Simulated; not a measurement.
# A ladder of settings on bare Al-Cu alloy nanowire along [110] (74 atoms), part 2 of 3

One fixed geometry of bare Al-Cu alloy nanowire along [110] (74 atoms) is solved on a ladder of settings. A setting counts as converged where the r.m.s. difference of forces stays under 1 % of the r.m.s. force.

Kohn-Sham DFT, PBE, PAW (set soft_2), plane waves.

The cell: 37 Cu and 37 Al. The cell is under 6 Å thick along one periodic direction. The host structure and its lattice constant were typed by rule, without a check against the phase diagram. Beside vacuum, support functions can miss their usual error bounds without a warning.

So far. Step 3 (Accuracy high): Forces differ from the reference by 0.002 meV/Å r.m.s., 0.001 % of their size. Step 4 (Cutoff 600 eV): Forces differ from the reference by 0.54 meV/Å r.m.s., 0.25 % of their size, well within a tolerance of 1 %; the energy by -1.7 meV/atom. It took 9.1 min and 13 cycles; the reference's time can't be set against it, since the two runs asked for unlike analyses.

### 5. Dispersion D4

Semilocal functionals miss long-range dispersion, so a term for it is added. Such a term doesn't depend on the density, so the levels stay.

This step: Kohn-Sham DFT, PBE+D4, PAW (set soft_2), plane waves.

Contents of input.yaml:

```yaml
crystal:
  lattice:
    - [21.15, 0.0, 0.0]
    - [0.0, 26.18269, 0.0]
    - [0.0, 0.0, 5.31976]
  atoms:
    [... the 74 atom lines of step 2 ...]
kpoints:
  mp_grid: { grid: [1, 1, 4] }
hamiltonian:
  xc: pbe
  dispersion: d4
scf:
  occupations: { method: methfessel_paxton, width: 0.15 }
output:
  forces: true
  populations: true
  dos:
    method: { smearing: { sigma: 0.08 } }
    de: 0.1
    projected: { site_lists: { Al: [Al], Cu: [Cu] } }
  eigenvalues: true
```

Command:

```sh
$ dft run input.yaml --threads 4 --pin off --max-ram 15872MiB --backend cpu --events-out ev --progress --plain --runs-dir out
```

Numbers of over 12 decimals in the logs are rounded to 6 here.

Output:

```text
[...]
Crystal: 74 atoms, lattice volume = 2945.891 Å³
Basis set: ecut = 420 eV, 57525 PW (Γ), exchange–correlation on 288×360×72 points (8 copies of the dense FFT grid, shifted against one another)
Bands: 489, of which v1, the nominal top of the filled ones, is band 407 counted from 1 (406 counted from 0)
Symmetry: 1 space group operations
[...]
k-points: 3 of 4 (time reversal used)
[...]
SCF iter   1: F=—  HF=-265031.890855 eV  |F-HF|=—  |Δ(HF+E_count)|=         —  Δρ=3.48e-3  dr2=4.69e0  ethr=1.77e-3  ⟨swp⟩=9.7  Hψ=6775  notcnv=0  defer=10
[...]
SCF iter  11: F=—  HF=-265031.771880 eV  |F-HF|=—  |Δ(HF+E_count)|=   2.53e-6  S|Δr|=    0.00e0  Δρ=2.99e-6  dr2=2.83e-7  ethr=1.88e-10  ⟨swp⟩=2.0  Hψ=2015  notcnv=0  defer=51
SCF iter  12: F=-265031.771881 eV  HF=-265031.771880 eV  |F-HF|=1.78e-7  |Δ(HF+E_count)|=   8.39e-7  S|Δr|=    0.00e0  Δρ=1.52e-6  dr2=6.57e-8  ethr=1.23e-11  ⟨swp⟩=20.0  Hψ=7284  notcnv=0
SCF 1 converged in 12 iterations: F = -265031.771881 eV  dr2 = 6.57e-8
[...]
SCF converged after 12 iterations
[...]
Free energy (F): -265031.771881 eV
[...]
Internal energy: -265031.744990 eV  (E = F + TS)
E sigma→0 (E₀):  -265031.765158 eV
Entropy (-TS):   -0.026891 eV (-0.363 meV/atom)
Fermi energy:    1.381383 eV
[...]
Σ components = -265031.771881   (vs F -265031.771881, Δ=0.00e0)
--- Forces (eV/Å), atoms counted from 1 ---
  atom   1  Cu     0.78174285     0.16331035     0.05512367
  atom   2  Cu     0.72326887     0.14703435    -0.08476599
  atom   3  Cu     0.68416598     0.04426369    -0.00157437
  atom   4  Cu     0.63026728     0.23241763    -0.00600169
[...]
atom  74  Al    -0.12561175     0.07613441    -0.03190635
  max |Σ_I F_I| component: 7.62e-5 eV/Å
--- Band table (eV) ---
[...]
--- Löwdin populations: 74 sites ---
  site symbol       q [e]
     0     Cu     18.5952
     1     Cu     18.6201
     2     Cu     18.5701
[...]
73     Al      3.2989
  spilling = 0.007373 (of n_electrons = 814.000000)
```

The job ended after 5.3 min (4 threads of Arm Neoverse V2, shared host; peak memory 7.7 GiB; 21 min of CPU time).

Forces differ from the reference by 57 meV/Å r.m.s., 27 % of their size.

### 6. Support functions high

The cell is solved in localised support functions.

This step: Kohn-Sham DFT, PBE, PAW (set soft_2), localised support functions (high).

input.yaml, the sections that differ from step 5:

```yaml
hamiltonian:
  xc: pbe
scf:
  occupations: { method: methfessel_paxton, width: 0.15 }
  eigensolver: { kind: { support_functions: { accuracy: high } } }
  mixing: { beta: 0.2 }
  max_iter: 150
output:
  forces: true
# crystal, kpoints: as in step 5
```

Output:

```text
Warning: scf.eigensolver.kind.support_functions: disabling space-group detection — the functions' gradient is summed over unrotated k-points, so no spatial operation reduces the k-mesh or symmetrises the density; time reversal is kept, so that k and −k are solved as one point where they differ and the mesh holds both, and exact exchange and, on two spinor components, a DFT+U term hold to it where the run has them: [...]
settings of this run that can trade accuracy for cost: scf.eigensolver.kind.support_functions [...]
[...]
Crystal: 74 atoms, lattice volume = 2945.891 Å³
Basis set: ecut = 420 eV, 57525 PW (Γ), exchange–correlation on 300×384×80 points (8 copies of the dense FFT grid, shifted against one another)
Bands: 489, of which v1, the nominal top of the filled ones, is band 407 counted from 1 (406 counted from 0)
Symmetry: 1 space group operations
k-points: 3 of 4 (time reversal used)
[...]
SCF iter   1: F=—  HF=-265041.284318 eV  |F-HF|=—  |Δ(HF+E_count)|=         —  Δρ=1.39e-1  dr2=5.45e2  ethr=1.00e-1
[...]
SCF iter  21: F=—  HF=-265007.262305 eV  |F-HF|=—  |Δ(HF+E_count)|=   1.12e-4  S|Δr|=    0.00e0  Δρ=4.47e-7  dr2=9.90e-9  ethr=2.62e-12  κ⁻¹=3.1e-5(r=7)
SCF iter  22: F=-265007.262407 eV  HF=-265007.262407 eV  |F-HF|=7.64e-8  |Δ(HF+E_count)|=   1.02e-4  S|Δr|=    0.00e0  Δρ=3.86e-7  dr2=5.83e-9  ethr=1.22e-12
SCF 1 converged in 22 iterations: F = -265007.265461 eV  dr2 = 5.83e-9
[...]
SCF converged after 22 iterations
[...]
Free energy (F): -265007.265461 eV
[...]
Internal energy: -265007.238568 eV  (E = F + TS)
E sigma→0 (E₀):  -265007.258738 eV
Entropy (-TS):   -0.026893 eV (-0.363 meV/atom)
Fermi energy:    1.380834 eV
[...]
Σ components = -265007.265461   (vs F -265007.265461, Δ=0.00e0)
--- Forces (eV/Å), atoms counted from 1 ---
  atom   1  Cu     0.66703478     0.10745317     0.05304473
  atom   2  Cu     0.60962691     0.09026508    -0.08248580
  atom   3  Cu     0.56074109     0.03583815    -0.00157700
  atom   4  Cu     0.50660153     0.21877989    -0.00589774
[...]
atom  74  Al    -0.03671084     0.16357951    -0.03156243
  max |Σ_I F_I| component: 3.75e-4 eV/Å
--- Band table (eV) ---
[...]
guard bands above this table: 71 of the run's 489 bands (output.publish_guard_bands: true publishes all)
[...]
```

Wall time 7.6 min (4 threads); peak memory 7.2 GiB; 30 min of CPU time.

The program notes that the band table was not solved further than the SCF left it and it switched symmetry off.

Keys that differ from the reference: support_functions.accuracy = "high", scf.max_iter = 150 and scf.mixing.beta = 0.2.

Forces differ from the reference by 0.56 meV/Å r.m.s., 0.26 % of their size, well within a tolerance of 1 %; the energy by -1.9 meV/atom.

### 7. Support functions medium

With localised support functions most steps grow linearly with size, though the diagonalisation grows faster unless the density matrix is cut; this run measures error and cost at this size.

This step: Kohn-Sham DFT, PBE, PAW (set soft_2), localised support functions (medium).

input.yaml, the sections that differ from step 6:

```yaml
scf:
  occupations: { method: methfessel_paxton, width: 0.15 }
  eigensolver: { kind: { support_functions: { accuracy: medium } } }
  mixing: { beta: 0.2 }
  max_iter: 150
# crystal, kpoints, hamiltonian, output: as in step 6
```

Output:

```text
[...]
Crystal: 74 atoms, lattice volume = 2945.891 Å³
Basis set: ecut = 420 eV, 57525 PW (Γ), exchange–correlation on 288×360×72 points (8 copies of the dense FFT grid, shifted against one another)
Bands: 489, of which v1, the nominal top of the filled ones, is band 407 counted from 1 (406 counted from 0)
Symmetry: 1 space group operations
k-points: 3 of 4 (time reversal used)
[...]
SCF iter   1: F=—  HF=-265035.917583 eV  |F-HF|=—  |Δ(HF+E_count)|=         —  Δρ=1.39e-1  dr2=5.38e2  ethr=1.00e-1
[...]
SCF iter  17: F=—  HF=-265007.251516 eV  |F-HF|=—  |Δ(HF+E_count)|=   9.22e-4  S|Δr|=    0.00e0  Δρ=5.22e-6  dr2=1.61e-6  ethr=5.51e-10  κ⁻¹=2.1e-5(r=7)
SCF iter  18: F=-265007.251520 eV  HF=-265007.251519 eV  |F-HF|=1.34e-6  |Δ(HF+E_count)|=   2.74e-6  S|Δr|=    0.00e0  Δρ=2.38e-6  dr2=3.45e-7  ethr=1.98e-10
SCF 1 converged in 18 iterations: F = -265007.271328 eV  dr2 = 3.45e-7
[...]
SCF converged after 18 iterations
[...]
Free energy (F): -265007.271328 eV
[...]
Internal energy: -265007.244502 eV  (E = F + TS)
E sigma→0 (E₀):  -265007.264622 eV
Entropy (-TS):   -0.026826 eV (-0.363 meV/atom)
Fermi energy:    1.380891 eV
[...]
Σ components = -265007.271328   (vs F -265007.271328, Δ=0.00e0)
--- Forces (eV/Å), atoms counted from 1 ---
  atom   1  Cu     0.66708220     0.10762857     0.05261284
  atom   2  Cu     0.60971954     0.09085973    -0.08223646
  atom   3  Cu     0.56122797     0.03578337    -0.00161431
  atom   4  Cu     0.50709259     0.21774196    -0.00631630
[...]
atom  74  Al    -0.03687166     0.16343549    -0.03158976
  max |Σ_I F_I| component: 1.99e-3 eV/Å
--- Band table (eV) ---
[...]
```

It took 2.7 min on 4 threads; peak memory 4.4 GiB.

Keys that differ from the reference: support_functions.accuracy = "medium", scf.max_iter = 150 and scf.mixing.beta = 0.2.

Forces differ from the reference by 0.71 meV/Å r.m.s., 0.33 % of their size, within a tolerance of 1 %; the energy by -2.0 meV/atom.

### 8. Γ point alone

Dropping to Γ tests how far the cell itself samples the zone.

This step: Kohn-Sham DFT, PBE, PAW (set soft_2), plane waves.

input.yaml, the sections that differ from step 7:

```yaml
kpoints:
  mp_grid: { grid: [1, 1, 1] }
scf:
  occupations: { method: methfessel_paxton, width: 0.15 }
output:
  forces: true
  populations: true
  dos:
    method: { smearing: { sigma: 0.08 } }
    de: 0.1
    projected: { site_lists: { Al: [Al], Cu: [Cu] } }
  eigenvalues: true
# crystal, hamiltonian: as in step 7
```

Output:

```text
[...]
Crystal: 74 atoms, lattice volume = 2945.891 Å³
Basis set: ecut = 420 eV, 57525 PW (Γ), exchange–correlation on 288×360×72 points (8 copies of the dense FFT grid, shifted against one another)
Bands: 489, of which v1, the nominal top of the filled ones, is band 407 counted from 1 (406 counted from 0)
Symmetry: 1 space group operations
[...]
k-points: 1
[...]
SCF iter   1: F=—  HF=-264999.358867 eV  |F-HF|=—  |Δ(HF+E_count)|=         —  Δρ=6.77e-3  dr2=1.06e1  ethr=1.77e-3  ⟨swp⟩=9.0  Hψ=2136  notcnv=0  defer=1
[...]
SCF iter  17: F=-264998.561144 eV  HF=-264998.561143 eV  |F-HF|=7.81e-8  |Δ(HF+E_count)|=   4.77e-8  S|Δr|=    0.00e0  Δρ=7.22e-7  dr2=4.40e-8  ethr=1.23e-11  ⟨swp⟩=14.0  Hψ=2396  notcnv=0
SCF 1 converged in 17 iterations: F = -264998.561144 eV  dr2 = 4.40e-8
[...]
SCF converged after 17 iterations
[...]
Free energy (F): -264998.561144 eV
[...]
Internal energy: -264998.523129 eV  (E = F + TS)
E sigma→0 (E₀):  -264998.551640 eV
Entropy (-TS):   -0.038015 eV (-0.514 meV/atom)
Fermi energy:    1.330381 eV
[...]
--- Forces (eV/Å), atoms counted from 1 ---
  atom   1  Cu     0.67217975     0.30262619     0.11630746
  atom   2  Cu     0.70214093     0.13091725    -0.12521820
  atom   3  Cu     0.53936736     0.05778540     0.02501718
  atom   4  Cu     0.62046969     0.06824074    -0.04064577
  atom   5  Cu     0.99681215    -0.16295819     0.14060295
  atom   6  Al     0.34019186    -0.14251390    -0.06577089
  atom   7  Al     0.62133059    -0.31079287     0.05938562
  atom   8  Al     0.58019439    -0.01076002    -0.04282717
  atom   9  Al     0.14898371     0.22574996     0.07503096
  atom  10  Al     0.30143276     0.25075057    -0.06033295
  atom  11  Cu     0.48503283    -0.37054910     0.04821259
  atom  12  Cu     0.04071767     0.01712605     0.16848856
  atom  13  Al     0.24454105     0.25867112     0.00984719
  atom  14  Cu     0.08417758     0.12878750    -0.15017875
[...]
atom  73  Al    -0.23256337    -0.33372175    -0.02039251
  atom  74  Al    -0.16872810    -0.25572395     0.07485604
  max |Σ_I F_I| component: 7.52e-5 eV/Å
--- Band table (eV) ---
[...]
--- Löwdin populations: 74 sites ---
  site symbol       q [e]
     0     Cu     18.4601
     1     Cu     18.4761
     2     Cu     18.4870
[...]
73     Al      3.2954
  spilling = 0.007262 (of n_electrons = 814.000000)
```

Elapsed: 67 s, on 4 threads; peak memory 3.8 GiB; 4.4 min of CPU time.

Forces differ from the reference by 223 meV/Å r.m.s., 105 % of their size, far over a tolerance of 1 %; the energy by +116 meV/atom. The setting is coarser than the default on purpose.

### 9. What each setting buys

Differences are against the plane-wave reference (Kohn-Sham DFT, PBE, PAW (set soft_2), plane waves), whose r.m.s. force component is 0.213 eV/Å. Energies are set beside the reference only for runs with its functional, potentials and electron count. Times are for 4 threads of Arm Neoverse V2, shared host. The reference's time includes the DOS and grids, which some other runs skip.

| run | Δ force, r.m.s. (meV/Å) | share of r.m.s. force (%) | Δ energy (meV/atom) | cycles | time | host memory (GiB) |
| --- | --- | --- | --- | --- | --- | --- |
| reference | - | - | - | 12 | 5.7 min | 7.8 |
| accuracy high | 0.002 | 0.001 | 0 | 12 | 5.3 min | 7.9 |
| cutoff 600 eV | 0.537 | 0.252 | -1.71 | 13 | 9.1 min | 12 |
| dispersion D4 | 57.2 | 26.8 | - | 12 | 5.3 min | 7.7 |
| support functions high | 0.562 | 0.264 | -1.91 | 22 | 7.6 min | 7.2 |
| support functions medium | 0.709 | 0.333 | -1.99 | 18 | 2.7 min | 4.4 |
| Γ point alone | 223 | 105 | 116 | 17 | 67 s | 3.8 |

### 10. What the reference run shows

With the settings judged, the reference run is read for its physics.

Neighbours are counted within 3.18 Å (Al-Al), 3.18 Å (Al-Cu), 3.18 Å (Cu-Cu).

Length of the force by element and coordination:

| element | coordination | atoms | mean length of the force (eV/Å) | spread | least | most |
| --- | --- | --- | --- | --- | --- | --- |
| Al | all | 37 | 0.318 | 0.168 | 0.0716 | 0.741 |
| Al | 7 | 6 | 0.287 | 0.140 | 0.0716 | 0.450 |
| Al | 8 | 3 | 0.218 | 0.0357 | 0.175 | 0.263 |
| Al | 9 | 8 | 0.261 | 0.107 | 0.116 | 0.455 |
| Al | 12 | 20 | 0.365 | 0.190 | 0.0955 | 0.741 |
| Cu | all | 37 | 0.344 | 0.157 | 0.0631 | 0.677 |
| Cu | 7 | 6 | 0.555 | 0.0724 | 0.480 | 0.677 |
| Cu | 8 | 5 | 0.366 | 0.201 | 0.0631 | 0.562 |
| Cu | 9 | 8 | 0.242 | 0.0839 | 0.121 | 0.414 |
| Cu | 12 | 18 | 0.313 | 0.120 | 0.174 | 0.589 |

Density of states as counts of states in windows of 1 eV (from the Fermi level), total and the larger projections:

| from (eV) | to (eV) | total | Cu d | Al p | Al s | Cu s |
| --- | --- | --- | --- | --- | --- | --- |
| -10 | -9 | 7.0 | 0.1 | 2.3 | 2.9 | 1.7 |
| -9 | -8 | 9.8 | 0.2 | 3.9 | 3.6 | 2.0 |
| -8 | -7 | 12.8 | 0.7 | 5.6 | 4.3 | 2.1 |
| -7 | -6 | 15.5 | 1.9 | 6.7 | 4.3 | 2.4 |
| -6 | -5 | 24.4 | 7.2 | 8.6 | 5.0 | 3.4 |
| -5 | -4 | 64.2 | 45.7 | 10.1 | 3.7 | 4.2 |
| -4 | -3 | 160.5 | 143.7 | 10.7 | 2.5 | 2.5 |
| -3 | -2 | 154.8 | 138.7 | 9.8 | 2.9 | 2.3 |
| -2 | -1 | 38.5 | 17.3 | 12.9 | 3.8 | 3.2 |
| -1 | 0 | 29.3 | 5.5 | 14.6 | 3.8 | 3.5 |
| 0 | 1 | 26.4 | 2.8 | 12.8 | 4.2 | 4.0 |
| 1 | 2 | 27.8 | 1.8 | 12.6 | 4.3 | 4.7 |
| 2 | 3 | 31.3 | 1.3 | 13.5 | 4.8 | 5.0 |
| 3 | 4 | 35.6 | 0.9 | 13.4 | 4.5 | 5.5 |

The curve was stored every 0.100 eV, coarse against its broadening of 0.08 eV, so these counts are rough.

Between -26 and -10 eV lie 2 more states.

The stored curve holds about 519 of the 814 electrons; the rest, give or take the few that broadening carries across the Fermi level, lie in deeper levels below its range.

The levels nearest the highest filled one (over half full), pooled over k-points and spins:

| level less the highest filled one (eV) | occupation |
| --- | --- |
| -0.0917 | 1.91 |
| -0.0449 | 1.58 |
| -0.0428 | 1.56 |
| -0.0279 | 1.42 |
| -0.0271 | 1.41 |
| 0 | 1.12 |
| 0.0114 | 0.988 |
| 0.0346 | 0.731 |
| 0.0368 | 0.707 |
| 0.0802 | 0.299 |
| 0.114 | 0.088 |
| 0.116 | 0.077 |

Electrostatic potential energy in the cb plane at fractional x = 0.500, with atoms of Al and Cu within 0.2 Å of it. With pseudopotentials it is smooth inside the atoms' cores, unlike the true potential.

Values in eV, 24 rows by 15 columns, each cell a mean:
```
  6   6   6   6   6   6   6   6   6   6   6   6   6   6   6
  6   6   6   6   6   6   6   6   6   6   6   6   6   6   6
  5   5   5   5   6   6   6   6   5   6   6   6   5   5   5
 -4  -4  -1   2   4   4   2   0  -1   1   3   4   4   2  -2
 -8 -10 -15  -7   0  -3 -25 -42 -44 -40 -14   0  -1 -10 -15
 -8  -7  -4   1   3   2  -4 -13 -16 -11  -1   2   2  -1  -6
-32 -31 -19  -3   2  -1  -9 -11 -10 -11  -9  -1   1  -6 -23
-32 -30 -19  -3   1  -2 -10 -11 -10 -12  -9  -1   1  -6 -23
 -8  -7  -4   0   2   1  -3  -7  -8  -6  -2   2   2  -1  -5
 -8 -10 -15  -7  -1  -5 -15 -12  -8 -13 -13  -4  -3 -11 -15
 -6  -5  -2   1   3   2  -1  -5  -6  -4   0   2   2   0  -3
-10 -11 -12  -5   1  -1 -18 -33 -36 -32 -11   0   0  -7 -13
-10 -11 -10  -3   1   0 -11 -24 -27 -22  -6   1   0  -5 -11
-13 -12  -4   1   3   1  -4  -8  -8  -7  -3   1   2   0  -7
-45 -44 -31  -6   0  -5 -15 -11  -8 -13 -13  -3   0 -12 -38
 -7  -6  -1   2   3   2  -1  -5  -7  -5   0   2   3   1  -3
 -9 -11 -13  -6  -1  -5 -13 -11  -9 -13 -11  -3  -2  -9 -13
-10 -10  -8  -2   1  -1  -7 -10 -10 -10  -5   0   1  -4 -10
 -9  -9  -6   0   2   1 -10 -22 -24 -18  -3   2   2  -3  -8
 -9 -11 -14  -5   1  -2 -20 -35 -38 -32  -9   1  -1 -10 -14
 -1  -1   2   4   5   5   4   3   3   3   4   5   4   3   0
  5   5   5   5   6   6   6   6   6   6   6   6   6   5   5
  6   6   6   6   6   6   6   6   6   6   6   6   6   6   6
  6   6   6   6   6   6   6   6   6   6   6   6   6   6   6
```
Columns run along c (5.3 Å; values clipped at the 3rd and 97th percentile), rows up along b (26.2 Å). Atoms in or near the plane, at fractional coordinates: Al at (0.03, 0.19), Cu at (0.53, 0.20), Al at (0.04, 0.29), Al at (0.54, 0.30), Cu at (0.04, 0.40), Al at (0.54, 0.40), Al at (0.04, 0.50), Cu at (0.54, 0.50), Al at (0.04, 0.60), Al at (0.54, 0.60), Cu at (0.04, 0.70), Al at (0.55, 0.70), Al at (0.04, 0.80), Cu at (0.54, 0.80).

(Part 2 of 3 ends here.)

[Logs are printed without paths, hosts, clocks, repeated set-up lines and the standing remarks that a program may print on its own settings, such as how far it seeks lower states.]

[Hosts, paths, dates, database ids (printed as entryN), source tags and the programs' standing remarks are cut or masked in the printed files.]
